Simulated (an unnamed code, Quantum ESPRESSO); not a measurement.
# Band line-up of the InP/MgSe(110) superlattice, 5 + 5 layers, a = 5.855 Å, part 2 of 7

Aim: valence and conduction offsets of the InP/MgSe(110) superlattice, 5 + 5 layers, a = 5.855 Å from the line-up of mean potentials.

Quantum ESPRESSO 7.5; plane-wave DFT, LDA, GBRV ultrasoft pseudopotentials; cross-check by the unnamed code with PAW datasets.

So far. Step 3 (SCF with pw.x of bulk InP): The run needed 8 iterations to bring the estimated error under 1e-07 Ry.

## (4) Band structure of bulk InP

A bands run reads the converged density and follows the path given under K_POINTS.

File a.bands.in:

```
&control
  prefix = 'a.bands'
  outdir = './out'
  pseudo_dir = './pseudo'
  calculation = 'bands'
/
&system
  ibrav = 0
  nat = 4
  ntyp = 2
  ecutwfc = 40
  ecutrho = 200
  occupations = 'smearing'
  smearing = 'fd'
  degauss = 0.002
  nbnd = 26
/
&electrons
  conv_thr = 1e-07
  mixing_beta = 0.5
  electron_maxstep = 120
/
ATOMIC_SPECIES
  In  114.8180  in_lda_v1.4.uspp.F.UPF
  P   30.9738  p_lda_v1.5.uspp.F.UPF
CELL_PARAMETERS angstrom
  5.85500000000000 0.00000000000000 0.00000000000000
  0.00000000000000 4.14011020384724 0.00000000000000
  0.00000000000000 0.00000000000000 4.14011020384724
ATOMIC_POSITIONS crystal
  In  0.000000000000 0.000000000000 0.000000000000
  P   0.250000000000 0.500000000000 0.000000000000
  In  0.500000000000 0.500000000000 0.500000000000
  P   0.750000000000 0.000000000000 0.500000000000
K_POINTS crystal_b
6
  0.0000000000 0.0000000000 0.0000000000 20
  1.0000000000 0.0000000000 0.0000000000 1
  0.0000000000 0.0000000000 0.0000000000 20
  0.5000000000 0.0000000000 0.5000000000 1
  0.0000000000 0.0000000000 0.0000000000 20
  0.0000000000 0.5000000000 0.5000000000 1
```

On the command line:

```sh
cp -r out/a.save out/a.bands.save
cp out/a.xml out/a.bands.xml
OMP_NUM_THREADS=1 mpirun -n 4 pw.x -nk 4 -in a.bands.in > a.bands.out
```

What it wrote:

```text
[banner, memory and clock lines left out]
Program PWSCF v.7.5 starts

          URL

     Atomic positions and unit cell read from directory:
     ./out/a.bands.save/

     Found identity + ( -0.5000 -0.5000 -0.5000) symmetry
     This is a supercell, fractional translations are disabled
     Message from routine setup:
     using ibrav=0 with symmetry is DISCOURAGED, use correct ibrav instead

     G-vector sticks info

     bravais-lattice index     =            0
     lattice parameter (alat)  =      11.0643  a.u.
     unit-cell volume          =     677.2473 (a.u.)^3
     number of atoms/cell      =            4
     number of atomic types    =            2
     number of electrons       =        36.00
     number of Kohn-Sham states=           26
     kinetic-energy cutoff     =      40.0000  Ry
     charge density cutoff     =     200.0000  Ry
     Exchange-correlation=  SLA  PZ   NOGX NOGC
                           (   1   1   0   0   0   0   0)

     celldm(1)=  11.064346  celldm(2)=   0.000000  celldm(3)=   0.000000
     celldm(4)=   0.000000  celldm(5)=   0.000000  celldm(6)=   0.000000

     crystal axes: (cart. coord. in units of alat)
               a(1) = (   1.000000   0.000000   0.000000 )
               a(2) = (   0.000000   0.707107   0.000000 )
               a(3) = (   0.000000   0.000000   0.707107 )

     reciprocal axes: (cart. coord. in units 2 pi/alat)
               b(1) = (  1.000000  0.000000  0.000000 )
               b(2) = (  0.000000  1.414214  0.000000 )
               b(3) = (  0.000000  0.000000  1.414214 )

     PseudoPot. # 1 for In read from file:
     ./pseudo/in_lda_v1.4.uspp.F.UPF
     Pseudo is Ultrasoft + core correction, Zval = 13.0
     Generated by new atomic code, or converted to UPF format
     Using radial grid of  889 points,  6 beta functions with:
                l(1) =   0
                l(2) =   0
                l(3) =   1
                l(4) =   1
                l(5) =   2
                l(6) =   2
     Q(r) pseudized with  6 coefficients,  rinner =    1.400   1.400   1.400
                                                       1.400   1.400

     PseudoPot. # 2 for P  read from file:
     ./pseudo/p_lda_v1.5.uspp.F.UPF
     Pseudo is Ultrasoft + core correction, Zval =  5.0
     Generated by new atomic code, or converted to UPF format
     Using radial grid of  903 points,  6 beta functions with:
                l(1) =   0
                l(2) =   0
                l(3) =   1
                l(4) =   1
                l(5) =   2
                l(6) =   2
     Q(r) pseudized with  8 coefficients,  rinner =    1.300   1.300   1.300
                                                       1.300   1.300

     atomic species   valence    mass     pseudopotential
     In               13.00   114.81800     In( 1.00)
     P                 5.00    30.97380     P ( 1.00)

      8 Sym. Ops. (no inversion) found

   Cartesian axes

     site n.     atom                  positions (alat units)
         1        In     tau(   1) = (   0.0000000   0.0000000   0.0000000  )
         2        P      tau(   2) = (   0.2500000   0.3535534   0.0000000  )
         3        In     tau(   3) = (   0.5000000   0.3535534   0.3535534  )
         4        P      tau(   4) = (   0.7500000   0.0000000   0.3535534  )

     number of k points=    63  Fermi-Dirac smearing, width (Ry)=  0.0020
                       cart. coord. in units 2pi/alat
        k(    1) = (   0.0000000   0.0000000   0.0000000), wk =   0.0317460
        k(    2) = (   0.0500000   0.0000000   0.0000000), wk =   0.0317460
        k(    3) = (   0.1000000   0.0000000   0.0000000), wk =   0.0317460
        k(    4) = (   0.1500000   0.0000000   0.0000000), wk =   0.0317460
        k(    5) = (   0.2000000   0.0000000   0.0000000), wk =   0.0317460
        k(    6) = (   0.2500000   0.0000000   0.0000000), wk =   0.0317460
        k(    7) = (   0.3000000   0.0000000   0.0000000), wk =   0.0317460
        k(    8) = (   0.3500000   0.0000000   0.0000000), wk =   0.0317460
        k(    9) = (   0.4000000   0.0000000   0.0000000), wk =   0.0317460
        k(   10) = (   0.4500000   0.0000000   0.0000000), wk =   0.0317460
        k(   11) = (   0.5000000   0.0000000   0.0000000), wk =   0.0317460
        k(   12) = (   0.5500000   0.0000000   0.0000000), wk =   0.0317460
        k(   13) = (   0.6000000   0.0000000   0.0000000), wk =   0.0317460
        k(   14) = (   0.6500000   0.0000000   0.0000000), wk =   0.0317460
        k(   15) = (   0.7000000   0.0000000   0.0000000), wk =   0.0317460
        k(   16) = (   0.7500000   0.0000000   0.0000000), wk =   0.0317460
        k(   17) = (   0.8000000   0.0000000   0.0000000), wk =   0.0317460
        k(   18) = (   0.8500000   0.0000000   0.0000000), wk =   0.0317460
        k(   19) = (   0.9000000   0.0000000   0.0000000), wk =   0.0317460
        k(   20) = (   0.9500000   0.0000000   0.0000000), wk =   0.0317460
        k(   21) = (   1.0000000   0.0000000   0.0000000), wk =   0.0317460
        k(   22) = (   0.0000000   0.0000000   0.0000000), wk =   0.0317460
        k(   23) = (   0.0250000   0.0000000   0.0353553), wk =   0.0317460
        k(   24) = (   0.0500000   0.0000000   0.0707107), wk =   0.0317460
        k(   25) = (   0.0750000   0.0000000   0.1060660), wk =   0.0317460
        k(   26) = (   0.1000000   0.0000000   0.1414214), wk =   0.0317460
        k(   27) = (   0.1250000   0.0000000   0.1767767), wk =   0.0317460
        k(   28) = (   0.1500000   0.0000000   0.2121320), wk =   0.0317460
        k(   29) = (   0.1750000   0.0000000   0.2474874), wk =   0.0317460
        k(   30) = (   0.2000000   0.0000000   0.2828427), wk =   0.0317460
        k(   31) = (   0.2250000   0.0000000   0.3181981), wk =   0.0317460
        k(   32) = (   0.2500000   0.0000000   0.3535534), wk =   0.0317460
        k(   33) = (   0.2750000   0.0000000   0.3889087), wk =   0.0317460
        k(   34) = (   0.3000000   0.0000000   0.4242641), wk =   0.0317460
        k(   35) = (   0.3250000   0.0000000   0.4596194), wk =   0.0317460
        k(   36) = (   0.3500000   0.0000000   0.4949747), wk =   0.0317460
        k(   37) = (   0.3750000   0.0000000   0.5303301), wk =   0.0317460
        k(   38) = (   0.4000000   0.0000000   0.5656854), wk =   0.0317460
        k(   39) = (   0.4250000   0.0000000   0.6010408), wk =   0.0317460
        k(   40) = (   0.4500000   0.0000000   0.6363961), wk =   0.0317460
        k(   41) = (   0.4750000   0.0000000   0.6717514), wk =   0.0317460
        k(   42) = (   0.5000000   0.0000000   0.7071068), wk =   0.0317460
        k(   43) = (   0.0000000   0.0000000   0.0000000), wk =   0.0317460
[...]
13.2367  13.6066

          k = 0.4000 0.0000 0.5657 (  2886 PWs)   bands (ev):

    -7.5159  -7.5031  -7.3530  -7.3530  -7.3487  -7.3435  -7.2282  -7.2235
    -7.2235  -7.2195  -3.3201  -3.0075   1.0130   1.3820   5.1570   5.5963
     5.8441   5.8443   8.1326   8.7142  11.1450  11.5020  11.5021  11.8182
    13.4074  13.7278

          k = 0.4250 0.0000 0.6010 (  2904 PWs)   bands (ev):

    -7.5150  -7.5080  -7.3522  -7.3522  -7.3498  -7.3466  -7.2252  -7.2225
    -7.2225  -7.2201  -3.2106  -3.0263   0.9678   1.1823   5.3842   5.6691
     5.8120   5.8122   8.1072   8.4825  11.2555  11.4900  11.4901  11.6695
    13.5290  13.7574

          k = 0.4500 0.0000 0.6364 (  2907 PWs)   bands (ev):

    -7.5145  -7.5113  -7.3515  -7.3515  -7.3504  -7.3490  -7.2230  -7.2217
    -7.2215  -7.2205  -3.1247  -3.0398   0.9339   1.0319   5.5807   5.7242
     5.7888   5.7890   8.0887   8.2754  11.3627  11.4797  11.4798  11.5601
    13.6066  13.7262

          k = 0.4750 0.0000 0.6718 (  2921 PWs)   bands (ev):

    -7.5143  -7.5136  -7.3512  -7.3512  -7.3507  -7.3503  -7.2219  -7.2214
    -7.2210  -7.2206  -3.0696  -3.0479   0.9130   0.9379   5.7193   5.7586
     5.7748   5.7750   8.0775   8.1280  11.4413  11.4728  11.4729  11.4931
    13.6484  13.6814

          k = 0.5000 0.0000 0.7071 (  2916 PWs)   bands (ev):

    -7.5143  -7.5140  -7.3513  -7.3511  -7.3507  -7.3506  -7.2215  -7.2213
    -7.2206  -7.2205  -3.0506  -3.0505   0.9059   0.9060   5.7701   5.7701
     5.7702   5.7704   8.0737   8.0738  11.4704  11.4704  11.4705  11.4705
    13.6615  13.6615

          k = 0.0000 0.0000 0.0000 (  2887 PWs)   bands (ev):

    -7.5803  -7.3909  -7.3909  -7.3909  -7.2881  -7.2835  -7.2835  -7.2347
    -7.2345  -7.1978  -4.8215  -2.3734   0.8717   4.3926   4.3926   6.7734
     6.7737   6.7737   7.2472   8.3694   8.8891  10.7155  10.7155  10.7156
    15.0217  15.7407

          k = 0.0000 0.0354 0.0354 (  2889 PWs)   bands (ev):

    -7.5797  -7.3924  -7.3903  -7.3902  -7.2886  -7.2846  -7.2826  -7.2346
    -7.2344  -7.1983  -4.8117  -2.3714   0.8749   4.3740   4.3746   6.5697
     6.7473   6.7476   7.4500   8.4123   8.9277  10.6808  10.7498  10.7499
    15.0778  15.6285

          k = 0.0000 0.0707 0.0707 (  2891 PWs)   bands (ev):

    -7.5778  -7.3967  -7.3882  -7.3882  -7.2895  -7.2877  -7.2806  -7.2353
    -7.2338  -7.1995  -4.7823  -2.3655   0.8843   4.3212   4.3233   6.2303
     6.6720   6.6724   7.7849   8.5377   9.0407  10.5822  10.8498  10.8498
    15.2370  15.3811

          k = 0.0000 0.1061 0.1061 (  2887 PWs)   bands (ev):

    -7.5744  -7.4037  -7.3851  -7.3851  -7.2923  -7.2903  -7.2778  -7.2366
    -7.2327  -7.2013  -4.7336  -2.3563   0.8992   4.2428   4.2459   5.8713
     6.5553   6.5557   8.1335   8.7370   9.2205  10.4339  11.0077  11.0078
    15.0687  15.2847

          k = 0.0000 0.1414 0.1414 (  2875 PWs)   bands (ev):

    -7.5699  -7.4132  -7.3808  -7.3807  -7.2984  -7.2909  -7.2744  -7.2381
    -7.2312  -7.2037  -4.6659  -2.3446   0.9186   4.1497   4.1521   5.5078
     6.4073   6.4076   8.4767   8.9991   9.4565  10.2524  11.2137  11.2138
    14.7152  14.7933

          k = 0.0000 0.1768 0.1768 (  2871 PWs)   bands (ev):

    -7.5647  -7.4247  -7.3755  -7.3755  -7.3052  -7.2914  -7.2707  -7.2404
    -7.2294  -7.2065  -4.5800  -2.3316   0.9407   4.0522   4.0527   5.1433
     6.2378   6.2381   8.8038   9.3123   9.7365  10.0530  11.4580  11.4581
    14.2777  14.3354

          k = 0.0000 0.2121 0.2121 (  2883 PWs)   bands (ev):

    -7.5594  -7.4376  -7.3694  -7.3694  -7.3125  -7.2918  -7.2669  -7.2433
    -7.2273  -7.2099  -4.4765  -2.3184   0.9637   3.9558   3.9612   4.7792
     6.0556   6.0560   9.1030   9.6652   9.8478  10.0467  11.7323  11.7324
    13.7565  13.9432

          k = 0.0000 0.2475 0.2475 (  2893 PWs)   bands (ev):

    -7.5544  -7.4517  -7.3625  -7.3624  -7.3193  -7.2921  -7.2630  -7.2470
    -7.2249  -7.2130  -4.3562  -2.3065   0.9851   3.8714   3.8827   4.4163
     5.8679   5.8682   9.3561   9.6493  10.0452  10.3702  12.0300  12.0301
    13.2447  13.5559

          k = 0.0000 0.2828 0.2828 (  2901 PWs)   bands (ev):

    -7.5501  -7.4664  -7.3551  -7.3550  -7.3249  -7.2922  -7.2596  -7.2507
    -7.2223  -7.2160  -4.2201  -2.2970   1.0026   3.8058   3.8227   4.0552
     5.6801   5.6804   9.4220   9.5879  10.4335  10.6806  12.3460  12.3461
    12.7622  13.1997

          k = 0.0000 0.3182 0.3182 (  2895 PWs)   bands (ev):

    -7.5473  -7.4812  -7.3470  -7.3470  -7.3285  -7.2923  -7.2571  -7.2547
    -7.2192  -7.2182  -4.0693  -2.2908   1.0142   3.6968   3.7643   3.7853
     5.4967   5.4970   9.2508   9.7020  10.7836  10.9286  12.3555  12.6766
    12.6767  12.9241

          k = 0.0000 0.3536 0.3536 (  2875 PWs)   bands (ev):

    -7.5463  -7.4959  -7.3382  -7.3382  -7.3298  -7.2924  -7.2587  -7.2562
    -7.2192  -7.2161  -3.9053  -2.2887   1.0182   3.3422   3.7501   3.7725
     5.3211   5.3214   9.0834   9.7467  10.9526  11.0300  12.1677  12.8135
    13.0191  13.0193

          k = 0.0000 0.3889 0.3889 (  2887 PWs)   bands (ev):

    -7.5473  -7.5102  -7.3303  -7.3301  -7.3283  -7.2923  -7.2631  -7.2571
    -7.2182  -7.2135  -3.7298  -2.2908   1.0142   2.9929   3.7643   3.7853
     5.1559   5.1562   8.9318   9.7190  10.7837  10.9286  12.3555  12.9242
    13.3713  13.3715

          k = 0.0000 0.4243 0.4243 (  2889 PWs)   bands (ev):

    -7.5502  -7.5237  -7.3249  -7.3219  -7.3217  -7.2922  -7.2675  -7.2595
    -7.2161  -7.2108  -3.5449  -2.2970   1.0027   2.6512   3.8057   3.8227
     5.0034   5.0037   8.7982   9.6363  10.4336  10.6806  12.7621  13.1997
    13.7315  13.7317

          k = 0.0000 0.4596 0.4596 (  2885 PWs)   bands (ev):

    -7.5545  -7.5361  -7.3193  -7.3138  -7.3137  -7.2920  -7.2718  -7.2630
    -7.2131  -7.2081  -3.3535  -2.3065   0.9852   2.3201   3.8713   3.8827
     4.8652   4.8656   8.6837   9.5201  10.0453  10.3701  13.2446  13.5560
    14.0979  14.0980

          k = 0.0000 0.4950 0.4950 (  2883 PWs)   bands (ev):

    -7.5594  -7.5473  -7.3125  -7.3065  -7.3064  -7.2917  -7.2757  -7.2668
    -7.2100  -7.2057  -3.1594  -2.3185   0.9638   2.0037   3.9556   3.9612
     4.7430   4.7433   8.5884   9.3893   9.6653  10.0467  13.7564  13.9434
    14.4371  14.4682

          k = 0.0000 0.5303 0.5303 (  2879 PWs)   bands (ev):

    -7.5648  -7.5572  -7.3052  -7.2999  -7.2998  -7.2913  -7.2795  -7.2706
    -7.2066  -7.2035  -2.9677  -2.3316   0.9408   1.7076   4.0520   4.0527
     4.6377   4.6380   8.5123   9.2584   9.3124   9.7364  14.2776  14.3355
    14.7453  14.8391

          k = 0.0000 0.5657 0.5657 (  2891 PWs)   bands (ev):

    -7.5699  -7.5656  -7.2984  -7.2944  -7.2943  -7.2909  -7.2824  -7.2743
    -7.2038  -7.2018  -2.7856  -2.3447   0.9187   1.4392   4.1497   4.1519
     4.5503   4.5506   8.4546   8.9992   9.1377   9.4565  14.7153  14.7932
    15.0464  15.2046

          k = 0.0000 0.6010 0.6010 (  2887 PWs)   bands (ev):

    -7.5744  -7.5720  -7.2924  -7.2902  -7.2898  -7.2896  -7.2850  -7.2777
    -7.2015  -7.2000  -2.6226  -2.3564   0.8994   1.2086   4.2428   4.2457
     4.4816   4.4819   8.4138   8.7371   9.0348   9.2205  15.0689  15.2847
    15.3196  15.5536

          k = 0.0000 0.6364 0.6364 (  2896 PWs)   bands (ev):

    -7.5778  -7.5767  -7.2894  -7.2879  -7.2869  -7.2866  -7.2863  -7.2806
    -7.1997  -7.1989  -2.4909  -2.3656   0.8844   1.0282   4.3212   4.3231
     4.4321   4.4325   8.3877   8.5378   8.9560   9.0407  15.3813  15.5419
    15.7226  15.8645

          k = 0.0000 0.6718 0.6718 (  2866 PWs)   bands (ev):

    -7.5797  -7.5794  -7.2885  -7.2877  -7.2849  -7.2842  -7.2838  -7.2826
    -7.1986  -7.1980  -2.4040  -2.3714   0.8750   0.9121   4.3740   4.3744
     4.4023   4.4026   8.3738   8.4124   8.9062   8.9277  15.6287  15.6891
    16.0532  16.0955

          k = 0.0000 0.7071 0.7071 (  2856 PWs)   bands (ev):

    -7.5804  -7.5804  -7.2882  -7.2877  -7.2840  -7.2835  -7.2835  -7.2829
    -7.1982  -7.1977  -2.3735  -2.3735   0.8716   0.8720   4.3924   4.3924
     4.3926   4.3927   8.3695   8.3695   8.8891   8.8892  15.7409  15.7409
    16.1845  16.1846

     XML data file, pseudopotentials, collected wavefunctions

```

Hardware: 4 MPI ranks of Arm Neoverse V1, shared host.

Numbers from this step:

```
valence top, on the run's zero       : 6.774 eV
conduction bottom, on the run's zero : 7.247 eV
gap by band count                    : 0.4735 eV
```

Band numbers count within the set of bands kept for display; the cell holds two formula units, so the X point along 001 folds onto the zone centre. The electronic bands at the labelled points (eV, zero at the Fermi level, which the smearing puts inside the gap; v1 is the highest filled band, c1 the lowest empty one):

| point | v4 | v3 | v2 | v1 | c1 | c2 | c3 | c4 |
| --- | --- | --- | --- | --- | --- | --- | --- | --- |
| L | -1.26 | -1.26 | -1.26 | -1.26 | 1.05 | 1.05 | 4.44 | 4.44 |
| halfway | -3.05 | -2.04 | -0.83 | -0.83 | 1.34 | 2.14 | 3.99 | 4.41 |
| Γ | -2.63 | -0.25 | -0.25 | -0.25 | 0.22 | 1.34 | 1.86 | 3.69 |
| halfway | -3.28 | -3.26 | -1.71 | -1.71 | 2.06 | 2.72 | 3.92 | 4.00 |
| X | -2.64 | -2.64 | -2.63 | -2.63 | 1.34 | 1.34 | 1.86 | 1.86 |

## (5) Potential by pp.x of bulk InP

plot_num = 11 writes the bare and Hartree potential, whose mean serves as the common reference.

File a.pot.in:

```
&inputpp
  prefix = 'a'
  outdir = './out'
  filplot = 'a.pot.dat'
  plot_num = 11
/
```

On the command line:

```sh
OMP_NUM_THREADS=1 mpirun -n 4 pp.x -in a.pot.in > a.pot.out
```

What it wrote:

```text
[banner, memory and clock lines left out]
Program POST-PROC v.7.5 starts

          URL

     ./out/a.save/

     IMPORTANT: XC functional enforced from input :
     Exchange-correlation= PZ
                           (   1   1   0   0   0   0   0)
     Any further DFT definition will be discarded
     Please, verify this is what you really want

     Calling punch_plot, plot_num =  11
     Writing data to file  a.pot.dat
     Message from routine chdens:
     namelist plot not found or invalid, exiting
```

Electrostatic potential energy of an electron; zero at the Fermi level, which the smearing puts inside the gap. The potential energy, planar mean by z:

| z (Å) | potential energy, planar mean (eV) |
| --- | --- |
| 0.00 | -10.0 |
| 0.12 | -9.67 |
| 0.23 | -8.68 |
| 0.35 | -7.19 |
| 0.46 | -5.42 |
| 0.58 | -3.61 |
| 0.69 | -2.02 |
| 0.81 | -0.783 |
| 0.92 | 0.0211 |
| 1.04 | 0.305 |
| 1.15 | 0.0211 |
| 1.27 | -0.783 |
| 1.38 | -2.02 |
| 1.50 | -3.61 |
| 1.61 | -5.42 |
| 1.73 | -7.19 |
| 1.84 | -8.68 |
| 1.96 | -9.67 |
| 2.07 | -10.0 |
| 2.19 | -9.67 |
| 2.30 | -8.68 |
| 2.42 | -7.19 |
| 2.53 | -5.42 |
| 2.65 | -3.61 |
| 2.76 | -2.02 |
| 2.88 | -0.783 |
| 2.99 | 0.0211 |
| 3.11 | 0.305 |
| 3.22 | 0.0211 |
| 3.34 | -0.783 |
| 3.45 | -2.02 |
| 3.57 | -3.61 |
| 3.68 | -5.42 |
| 3.80 | -7.19 |
| 3.91 | -8.68 |
| 4.03 | -9.67 |

## (6) Planar and running averages of bulk InP

A running mean over one period damps the atomic wiggles and leaves the mean of this pseudopotential's potential.

File a.avg.in:

```
1
a.pot.dat
1.0
40
3
7.8236744110
```

On the command line:

```sh
OMP_NUM_THREADS=1 average.x < a.avg.in > a.avg.out
```

What it wrote:

```text
[banner, memory and clock lines left out]
Program AVERAGE v.7.5 starts

          URL

     Reading header from file  a.pot.dat
     Reading data from file  a.pot.dat
     Output written to file avg.dat

[...]
```

This step gave:

```
average.x's running mean over the crystal, on the run's own zero                  : 2.338 eV
mean potential by an exact Fourier window over the crystal, on the run's own zero : 2.338 eV
```

Electrostatic potential energy of an electron; zero at the Fermi level, which the smearing puts inside the gap; window 4.1401 Å. Potential energy, running mean against z:

| z (Å) | potential energy, running mean (eV) |
| --- | --- |
| 0.00 | -4.55 |
| 0.10 | -4.56 |
| 0.31 | -4.61 |
| 0.41 | -4.65 |
| 0.52 | -4.69 |
| 0.72 | -4.77 |
| 0.83 | -4.80 |
| 0.93 | -4.81 |
| 1.14 | -4.81 |
| 1.24 | -4.80 |
| 1.35 | -4.77 |
| 1.55 | -4.69 |
| 1.66 | -4.65 |
| 1.76 | -4.61 |
| 1.97 | -4.56 |
| 2.07 | -4.55 |
| 2.28 | -4.58 |
| 2.38 | -4.61 |
| 2.48 | -4.65 |
| 2.69 | -4.73 |
| 2.79 | -4.77 |
| 2.90 | -4.80 |
| 3.11 | -4.82 |
| 3.21 | -4.81 |
| 3.31 | -4.80 |
| 3.52 | -4.73 |
| 3.62 | -4.69 |
| 3.73 | -4.65 |
| 3.93 | -4.58 |
| 4.04 | -4.56 |

In a crystal the running mean should be flat; that of average.x keeps a ripple of 0.26 eV. The line-up therefore uses an exact Fourier window on the same potential.

[end of part 2 of 7]

[Logs are printed without paths, hosts, clocks, repeated set-up lines and the standing remarks that a program may print on its own settings, such as how far it seeks lower states.]

[Hosts, paths, dates, database ids (printed as entryN), source tags and the programs' standing remarks are cut or masked in the printed files.]

[Maps of the electrostatic potential energy from the unnamed code leave out the sawtooth potential of an applied field or a dipole correction, so their vacuum need not be flat; planar profiles and work functions include it.]
